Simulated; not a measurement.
# Simulated STM of Cu(110)-(1x2)-As, longbridge site, part 2 of 3

Aim: Tersoff-Hamann images and vacuum spectra of Cu(110)-(1x2)-As, longbridge site.

Plane-wave DFT, PBE-D3(BJ), built-in PAW (the session's first sound run).

So far, work function, upper face (eV): step 2 (relaxation) 4.49.

**3. Images and spectra**

This step: plane-wave DFT, PBE-D3(BJ), built-in PAW; Tersoff-Hamann images.

In the Tersoff-Hamann model the current follows the density of the states between the Fermi level and the bias, at the tip's place. That density is a faint tail, so the mesh is dense, empty bands are added and converged tightly, and narrow windows give the spectrum.

File input.yaml:

```yaml
crystal:
  lattice:
    - [7.22, 0.0, 0.0]
    - [0.0, 2.5526554801, 0.0]
    - [0.0, 0.0, 23.9202707393]
  atoms:
    - { symbol: Cu, position: [0.0, 0.0, 0.3553471486] }
    - { symbol: Cu, position: [0.5, 0.0, 0.3553471486] }
    - { symbol: Cu, position: [0.25, 0.5, 0.4087047277] }
    - { symbol: Cu, position: [0.75, 0.5, 0.4087047277] }
    - { symbol: Cu, position: [0.0050535542, 0.0, 0.4608197556] }
    - { symbol: Cu, position: [0.4949464458, 0.0, 0.4608197556] }
    - { symbol: Cu, position: [0.25, 0.5, 0.5180986156] }
    - { symbol: Cu, position: [0.75, 0.5, 0.5107171664] }
    - { symbol: Cu, position: [-0.0262561487, 0.0, 0.5659512512] }
    - { symbol: Cu, position: [0.5262561487, 0.0, 0.5659512512] }
    - { symbol: As, position: [0.25, 0.0, 0.61964885] }
kpoints:
  mp_grid: { grid: [8, 24, 1] }
hamiltonian:
  xc: pbe
  dispersion: d3bj
scf:
  occupations: { method: fermi_dirac, width: 0.05 }
  convergence: { dr2_threshold: 1.0e-09 }
  n_extra_bands: 23
efield:
  axis: 3
  dipole_correction: true
  ramp_position: 0.97
  ramp_width: 0.06
output:
  band_densities:
    - { e_range: [-0.05, 0] }
    - { e_range: [-0.4, 0] }
    - { e_range: [-1.2, 0] }
    - { e_range: [0, 0.05] }
    - { e_range: [0, 0.4] }
    - { e_range: [0, 1.2] }
    - { e_range: [-2.0, -1.8] }
    - { e_range: [-1.8, -1.6] }
    - { e_range: [-1.6, -1.4] }
    - { e_range: [-1.4, -1.2] }
    - { e_range: [-1.2, -1.0] }
    - { e_range: [-1.0, -0.8] }
    - { e_range: [-0.8, -0.6] }
    - { e_range: [-0.6, -0.4] }
    - { e_range: [-0.4, -0.2] }
    - { e_range: [-0.2, 0.0] }
    - { e_range: [0.0, 0.2] }
    - { e_range: [0.2, 0.4] }
    - { e_range: [0.4, 0.6] }
    - { e_range: [0.6, 0.8] }
    - { e_range: [0.8, 1.0] }
    - { e_range: [1.0, 1.2] }
    - { e_range: [1.2, 1.4] }
    - { e_range: [1.4, 1.6] }
    - { e_range: [1.6, 1.8] }
    - { e_range: [1.8, 2.0] }
  band_residual_tolerance: 0.0001
  dos: { projected: true, e_range: [-5, 4] }
  write_potential: true
  write_density: true
  volumetric_format: npy
```

The run is started by

```sh
> dft run input.yaml --threads 4 --pin off --max-ram 12288MiB --backend cpu --events-out ev --progress --plain --runs-dir out
```

Numbers of over 12 decimals in the logs are rounded to 6 here.

What it wrote:

```text
[...]
Crystal: 11 atoms, lattice volume = 440.855 Å³
Basis set: ecut = 420 eV, 8659 PW (Γ)
Bands: 126, of which v1, the nominal top of the filled ones, is band 103 counted from 1 (102 counted from 0)
Symmetry: 4 space group operations
[...]
k-points: 65 of 192
[...]
SCF iter   1: F=—  HF=-71109.251997 eV  |F-HF|=—  |Δ(HF+E_count)|=         —  Δρ=2.62e-3  dr2=1.22e-1  ethr=1.77e-3  p=-0.038 e·Å  D=-1.54e-2 V/Å  ΔV_dip=0.37 eV  dr2_dipole=2.23e-2  V_vac-E_F(+/−)=4.54/4.18 eV  ⟨swp⟩=7.6  Hψ=34627  notcnv=0  defer=559
[...]
SCF iter  13: F=-71109.263079 eV  HF=-71109.263079 eV  |F-HF|=2.50e-9  |Δ(HF+E_count)|=   3.23e-9  Δρ=3.38e-7  dr2=5.20e-10  ethr=1.00e-12  p=-0.024 e·Å  D=-9.89e-3 V/Å  ΔV_dip=0.24 eV  dr2_dipole=1.18e-11  V_vac-E_F(+/−)=4.52/4.29 eV  ⟨swp⟩=19.6  Hψ=39396  notcnv=0
SCF 1 converged in 13 iterations: F = -71109.263079 eV  dr2 = 5.20e-10
[...]
SCF converged after 13 iterations
Free energy (F): -71109.263079 eV
[...]
Internal energy: -71109.226529 eV  (E = F + TS)
E sigma→0 (E₀):  -71109.244804 eV
Entropy (-TS):   -0.036550 eV (-3.323 meV/atom)
Fermi energy:    2.002731 eV
Dipole field:    D = -0.009883 V/Å  (p = -0.024079 e·Å, saw-weighted, corrected)
Work function:   Φ+ = 4.5246 eV   Φ− = 4.2882 eV
[...]
--- Band table (eV; the first three rows and the last of 65) ---
  k-point 0: bands = [... 99 lower, 0.5146, 0.5553, 0.6154, 0.7648, 0.8147, 1.2955, 2.5318, 3.3270, ... 19 higher]
  k-point 1: bands = [... 99 lower, 0.5147, 0.5478, 0.5943, 0.7902, 0.9199, 1.4409, 2.5726, 3.3754, ... 19 higher]
  k-point 2: bands = [... 99 lower, 0.5069, 0.6067, 0.6909, 0.8718, 1.1463, 1.7567, 2.6935, 3.5167, ... 19 higher]
  k-point 64: bands = [... 99 lower, 1.9501, 2.0667, 2.5756, 2.9774, 3.2294, 3.6502, 3.8754, 4.8888, ... 19 higher]
--- Band densities, each state counted as filled ---
  window                                       electrons  max residual (eV)  cut levels
  e_range: [-0.05, 0]                           0.291667             3.7e-6           0
  e_range: [-0.4, 0]                            1.666667             3.7e-6           0
  e_range: [-1.2, 0]                            5.489583             3.7e-6           0
  e_range: [0, 0.05]                            0.302083             7.0e-6           0
  e_range: [0, 0.4]                             1.354167             4.2e-5           0
  e_range: [0, 1.2]                             4.250000             4.2e-5           0
  e_range: [-2, -1.8]                           8.375000             1.8e-6           0
  e_range: [-1.8, -1.6]                         8.385417             2.5e-6           0
  e_range: [-1.6, -1.4]                         7.625000             1.7e-6           0
  e_range: [-1.4, -1.2]                         1.437500             1.2e-6           0
  e_range: [-1.2, -1]                           1.343750             1.1e-6           0
  e_range: [-1, -0.8]                           0.822917             1.6e-6           0
  e_range: [-0.8, -0.6]                         1.010417             1.6e-6           0
  e_range: [-0.6, -0.4]                         0.645833             1.6e-6           0
  e_range: [-0.4, -0.2]                         0.822917             2.5e-6           0
  e_range: [-0.2, 0]                            0.843750             3.7e-6           0
  e_range: [0, 0.2]                             0.812500             3.3e-5           0
  e_range: [0.2, 0.4]                           0.541667             4.2e-5           0
  e_range: [0.4, 0.6]                           0.770833             2.9e-5           0
  e_range: [0.6, 0.8]                           0.656250             3.1e-5           0
  e_range: [0.8, 1]                             0.875000             3.5e-5           0
  e_range: [1, 1.2]                             0.593750             3.1e-5           0
  e_range: [1.2, 1.4]                           0.750000             3.5e-5           0
  e_range: [1.4, 1.6]                           0.677083             3.3e-5           0
  e_range: [1.6, 1.8]                           0.572917             2.8e-5           0
  e_range: [1.8, 2]                             0.812500             3.2e-5           0
```

Wall time 3.6 min (4 threads of Arm Neoverse V1, shared host); peak memory 3.9 GiB; 14 min of CPU time.

This step gave:

```yaml
energy_at_zero_smearing: -71109.2448 eV
work_function_upper_face: 4.525 eV
work_function_lower_face: 4.288 eV
dipole_along_the_normal: -0.02408 e·Å
decay_constant_at_minus_0p05_v: 1.282 Å⁻¹
decay_constant_at_minus_0p4_v: 1.292 Å⁻¹
decay_constant_at_minus_1p2_v: 1.303 Å⁻¹
decay_constant_at_plus_0p05_v: 1.285 Å⁻¹
decay_constant_at_plus_0p4_v: 1.206 Å⁻¹
decay_constant_at_plus_1p2_v: 1.144 Å⁻¹
step_between_the_vacuum_levels: 0.2364 eV
```

Tip height over the top atom over a1 and a2. Constant current at the density 3.730e-07 e/Å^3, sample bias +0.05 V.

Ten even steps from '0' (3.54 Å) to '9' (4.26 Å):
```
6788999999876543110001235
6788999999876543100001234
6778999998876543100001234
5678899998876542100001234
5678899988776542100001234
5678888888766532100001234
5677888888765432100001234
5677888887765432100001234
5667888887765432100001234
5677888887765432100001234
5677888888765432100001234
5678888888766532100001234
5678899988776542100001234
5678899998876542100001234
6778999998876543100001234
6788999999876543100001234
6788999999876543110001235
6788999999876543210001235
```
Columns: a1 from 0 to 0.96; rows upwards: a2 from 0 to 0.944.

Tip height over the top atom over a1 and a2. Constant current at the density 4.087e-04 e/Å^3, sample bias +1.2 V.

Ten even steps from '0' (1.67 Å) to '9' (2.97 Å):
```
4678999998865421000000123
4678999998865321000000113
4678999998765321000000112
4578999998765321000000012
3568899998764310000000012
3567899988764210000000012
3567899988754210000000001
3467889988753210000000001
2467889988653210000000001
3467889988753210000000001
3567899988754210000000001
3567899988764210000000012
3568899998764310000000012
4578999998765321000000012
4678999998765321000000112
4678999998865321000000113
4678999998865421000000123
4678999999865421000000123
```
Columns: a1 from 0 to 0.96; rows upwards: a2 from 0 to 0.944.

Tip height over the top atom over a1 and a2. Constant current at the density 2.096e-06 e/Å^3, sample bias -0.4 V.

Ten even steps from '0' (3.20 Å) to '9' (4.31 Å):
```
6789999999887653210001345
6789999999887653210001345
6789999999887653210001345
6788999999877643210001345
6788999999877643210001245
6788999998876543210001245
6788999998876543200001245
6778899998876543200001245
6778899998876543200001245
6778899998876543200001245
6788999998876543200001245
6788999998876543210001245
6788999999877643210001245
6788999999877643210001345
6789999999887653210001345
6789999999887653210001345
6789999999887653210001345
6789999999887653210001345
```
Columns: a1 from 0 to 0.96; rows upwards: a2 from 0 to 0.944.

Tip height over the top atom over a1 and a2. Constant current at the density 5.904e-06 e/Å^3, sample bias -1.2 V.

Ten even steps from '_' (3.23 Å) to '@' (4.31 Å):
```
**##%%@@@@@@@@@@@@@@%%####++==--::..______..::==++
**##%%@@@@@@@@@@@@@@%%####++==--::________..::==++
**##%%%%@@@@@@@@@@@@%%##**++==--::________..::--++
**##%%%%@@@@@@@@@@@@%%##**++==--..________..::--++
**##%%%%@@@@@@@@@@@@%%##**++==--..________..::--++
**##%%%%@@@@@@@@@@@@%%##**++==--..________..::--++
**##%%%%@@@@@@@@@@@@%%##**++==--..________..::--++
**##%%%%@@@@@@@@@@%%%%##**++==--..________..::--==
**##%%%%@@@@@@@@@@%%%%##**++==--..________..::--==
**##%%%%@@@@@@@@@@%%%%##**++==--..________..::--==
**##%%%%@@@@@@@@@@@@%%##**++==--..________..::--++
**##%%%%@@@@@@@@@@@@%%##**++==--..________..::--++
**##%%%%@@@@@@@@@@@@%%##**++==--..________..::--++
**##%%%%@@@@@@@@@@@@%%##**++==--..________..::--++
**##%%%%@@@@@@@@@@@@%%##**++==--::________..::--++
**##%%@@@@@@@@@@@@@@%%####++==--::________..::==++
**##%%@@@@@@@@@@@@@@%%####++==--::..______..::==++
**##%%@@@@@@@@@@@@@@%%%%##++==--::..______..::==++
```
Columns: a1 from 0 to 0.96; rows upwards: a2 from 0 to 0.944.

Density over a1 and a2. Constant height 4 Å over the top atom, sample bias +0.4 V.

Ten even steps from '0' (0.69 × 1e-6 e/Å³) to '9' (5.73 × 1e-6 e/Å³):
```
3467899998654221000000012
3467899998654211000000012
3467899987654211000000012
3457899987653211000000012
3457889987653211000000012
3456788887653211000000012
3456788887643211000000012
3456788887643211000000012
3456788877643211000000012
3456788887643211000000012
3456788887643211000000012
3456788887653211000000012
3457889987653211000000012
3457899987653211000000012
3467899987654211000000012
3467899998654211000000012
3467899998654221000000012
3467899998654321000000012
```
Columns: a1 from 0 to 0.96; rows upwards: a2 from 0 to 0.944.

Local density of states 4 A over the top atom against energy, zero at the Fermi level; values in e/(Å³ eV):

```csv
energy (eV),mean over the cell,over As (atom 11),over Cu (atom 9)
-1.90,2.3e-6,6.2e-6,1.6e-6
-1.70,2.2e-6,5.1e-6,1.8e-6
-1.50,2.8e-6,5.6e-6,2.5e-6
-1.30,6.6e-6,1.6e-5,5.0e-6
-1.10,5.5e-6,1.3e-5,4.2e-6
-0.90,4.0e-6,9.3e-6,3.2e-6
-0.70,5.4e-6,1.3e-5,4.4e-6
-0.50,4.1e-6,9.2e-6,3.6e-6
-0.30,6.7e-6,1.7e-5,5.9e-6
-0.10,3.7e-6,7.9e-6,3.7e-6
-0.03,7.0e-6,1.5e-5,6.7e-6
0.03,7.5e-6,1.6e-5,7.3e-6
0.10,6.7e-6,1.4e-5,6.0e-6
0.30,6.9e-6,1.5e-5,6.4e-6
0.50,1.2e-5,2.7e-5,9.6e-6
0.70,1.6e-5,4.1e-5,1.2e-5
0.90,1.2e-5,2.7e-5,8.7e-6
1.10,1.4e-5,3.3e-5,1.1e-5
1.30,1.5e-5,3.3e-5,1.3e-5
1.50,2.0e-5,3.6e-5,1.8e-5
1.70,1.6e-5,3.0e-5,1.5e-5
1.90,2.1e-5,4.0e-5,1.9e-5
```

States from -0.4 to 0 eV. Planar mean of the window's density against height over the top atom:

```csv
height over the top atom (Å),planar mean of the window's density (e/Å³)
1.50,0.00140
1.75,7.4e-4
2.00,3.8e-4
2.25,2.0e-4
2.50,1.0e-4
2.75,5.4e-5
3.00,2.8e-5
3.25,1.5e-5
3.50,7.7e-6
3.75,4.0e-6
4.00,2.1e-6
4.25,1.1e-6
4.50,5.8e-7
4.75,3.0e-7
5.00,1.6e-7
5.25,8.5e-8
5.50,4.5e-8
5.75,2.4e-8
6.00,1.3e-8
6.25,6.9e-9
6.50,3.7e-9
6.75,2.0e-9
7.00,1.1e-9
7.25,5.9e-10
```

Projected DOS per atom over height of the atomic layer and energy from the Fermi level. Layers: Cu2 Cu2 Cu2 Cu2 Cu2 As from below.

Ten even steps from '_' (0.05 states/eV) to '@' (6.62 states/eV), each cell a mean:
```
____________
____________
____________
____________
____________
____________
____________
____________
____________
____________
__________..
____________
..__________
@@++++--::__
##==++++**__
++--====**__
++++++++**__
--++====++__
..==::----..
__----==::..
__..::::..__
____....____
```
Columns: height of the atomic layer (Å) from 8.5 to 14.8; rows upwards: energy from the Fermi level (eV) from -4.97 to 3.92.

Band density in the ca plane at fractional y = 0.000, with atoms of Cu and As within 0.2 Å of it.

Values in units of 1e-2 Å⁻³, 10 rows by 16 columns, each cell a mean:
```
0.0 0.1 0.8 0.1 0.5 0.5 0.2 1.7 0.1 0.0 0.0 0.0 0.0 0.0 0.0 0.0
0.0 0.1 0.1 0.2 0.1 0.2 0.3 0.2 0.1 0.0 0.0 0.0 0.0 0.0 0.0 0.0
0.0 0.1 0.1 0.2 0.2 0.2 0.3 0.2 0.1 0.0 0.0 0.0 0.0 0.0 0.0 0.0
0.0 0.1 0.2 0.1 0.1 0.2 0.3 0.3 0.1 0.0 0.0 0.0 0.0 0.0 0.0 0.0
0.0 0.1 1.3 0.1 1.0 0.8 0.2 2.1 0.1 0.0 0.0 0.0 0.0 0.0 0.0 0.0
0.0 0.1 0.7 0.1 0.8 0.6 0.1 0.4 0.3 0.2 0.0 0.0 0.0 0.0 0.0 0.0
0.0 0.1 0.1 0.1 0.1 0.1 0.1 0.2 0.5 0.4 0.1 0.0 0.0 0.0 0.0 0.0
0.0 0.0 0.1 0.1 0.1 0.1 0.1 0.3 0.1 0.4 0.1 0.0 0.0 0.0 0.0 0.0
0.0 0.1 0.1 0.1 0.1 0.1 0.1 0.2 0.5 0.4 0.0 0.0 0.0 0.0 0.0 0.0
0.0 0.2 1.3 0.1 1.2 0.9 0.1 0.9 0.2 0.1 0.0 0.0 0.0 0.0 0.0 0.0
```
Columns run along c (16.0 Å, from fractional 0.26 to 0.93 of the cell), rows up along a (7.2 Å). Atoms in or near the plane, at fractional coordinates: Cu at (0.36, 0.00), Cu at (0.36, 0.50), Cu at (0.46, 0.01), Cu at (0.46, 0.49), Cu at (0.57, 0.97), Cu at (0.57, 0.53), As at (0.62, 0.25).

Band density in the ca plane at fractional y = 0.000, with atoms of Cu and As within 0.2 Å of it.

Ten steps, logarithmic in the rise over the least value, from '0' (-0.01 Å⁻³) to '9' (0.27 Å⁻³), each cell a mean:
```
33334586433468743347984333333333333333333333
33334444333344444446754333333333333333333333
33333444333344444444443333333333333333333333
33333344333334444444433333333333333333333333
33333333333333444444433333333333333333333333
33333344333334444444433333333333333333333333
33333444333344444444443333333333333333333333
33334454333344444446754333333333333333333333
33334586433468743347984333333333333333333333
33334697433479843336874433333333333333333333
33334565433457643334544444433333333333333333
33334444333334433333345555443333333333333333
33333333333333334333455556543333333333333333
33333333333333344444455305653333333333333333
33333333333333344444455305653333333333333333
33333333333333334333455556543333333333333333
33333444333334433333345555443333333333333333
33334565433457643334544444433333333333333333
33334697433479843336874433333333333333333333
```
Columns run along c (16.0 Å, from fractional 0.26 to 0.93 of the cell), rows up along a (7.2 Å). Atoms in or near the plane, at fractional coordinates: Cu at (0.36, 0.00), Cu at (0.36, 0.50), Cu at (0.46, 0.01), Cu at (0.46, 0.49), Cu at (0.57, 0.97), Cu at (0.57, 0.53), As at (0.62, 0.25).

Band density in the ca plane at fractional y = 0.000, with atoms of Cu and As within 0.2 Å of it.

Values in units of 1e-1 Å⁻³, 10 rows by 16 columns, each cell a mean:
```
0.0 0.4 2.0 0.1 1.2 1.0 0.3 4.4 0.3 0.0 0.0 0.0 0.0 0.0 0.0 0.0
0.0 0.1 0.2 0.1 0.2 0.2 0.2 0.3 0.1 0.0 0.0 0.0 0.0 0.0 0.0 0.0
0.0 0.1 0.1 0.1 0.1 0.2 0.2 0.2 0.1 0.0 0.0 0.0 0.0 0.0 0.0 0.0
0.0 0.2 0.2 0.1 0.2 0.2 0.3 0.6 0.2 0.0 0.0 0.0 0.0 0.0 0.0 0.0
0.0 0.5 3.7 0.2 2.4 1.9 0.3 5.6 0.4 0.1 0.0 0.0 0.0 0.0 0.0 0.0
0.0 0.4 2.1 0.1 1.7 1.3 0.1 1.0 0.3 0.2 0.0 0.0 0.0 0.0 0.0 0.0
0.0 0.1 0.2 0.1 0.1 0.2 0.1 0.3 0.6 0.6 0.1 0.0 0.0 0.0 0.0 0.0
0.0 0.1 0.1 0.1 0.1 0.2 0.2 0.4 0.2 0.6 0.1 0.0 0.0 0.0 0.0 0.0
0.0 0.2 0.2 0.1 0.2 0.2 0.1 0.2 0.6 0.5 0.1 0.0 0.0 0.0 0.0 0.0
0.0 0.5 3.7 0.2 2.9 2.3 0.2 2.5 0.3 0.1 0.0 0.0 0.0 0.0 0.0 0.0
```
Columns run along c (16.0 Å, from fractional 0.26 to 0.93 of the cell), rows up along a (7.2 Å). Atoms in or near the plane, at fractional coordinates: Cu at (0.36, 0.00), Cu at (0.36, 0.50), Cu at (0.46, 0.01), Cu at (0.46, 0.49), Cu at (0.57, 0.97), Cu at (0.57, 0.53), As at (0.62, 0.25).

By hand: a state at energy E under a flat barrier decays with κ = 0.512 √(barrier in eV) Å⁻¹. For the window at +0.05 V the mean barrier is 4.52 − (+0.03) = 4.50 eV, so κ = 1.09 Å⁻¹ for states at the zone centre; the fit gives 1.28 Å⁻¹. It is larger, as for states with momentum along the surface, which decay faster.

Over the biases and setpoints the corrugation runs from 0.72 to 1.4 Å.

(Part 2 of 3 ends here.)

[Logs are printed without paths, hosts, clocks, repeated set-up lines and the standing remarks that a program may print on its own settings, such as how far it seeks lower states.]

[Hosts, paths, dates, database ids (printed as entryN), source tags and the programs' standing remarks are cut or masked in the printed files.]
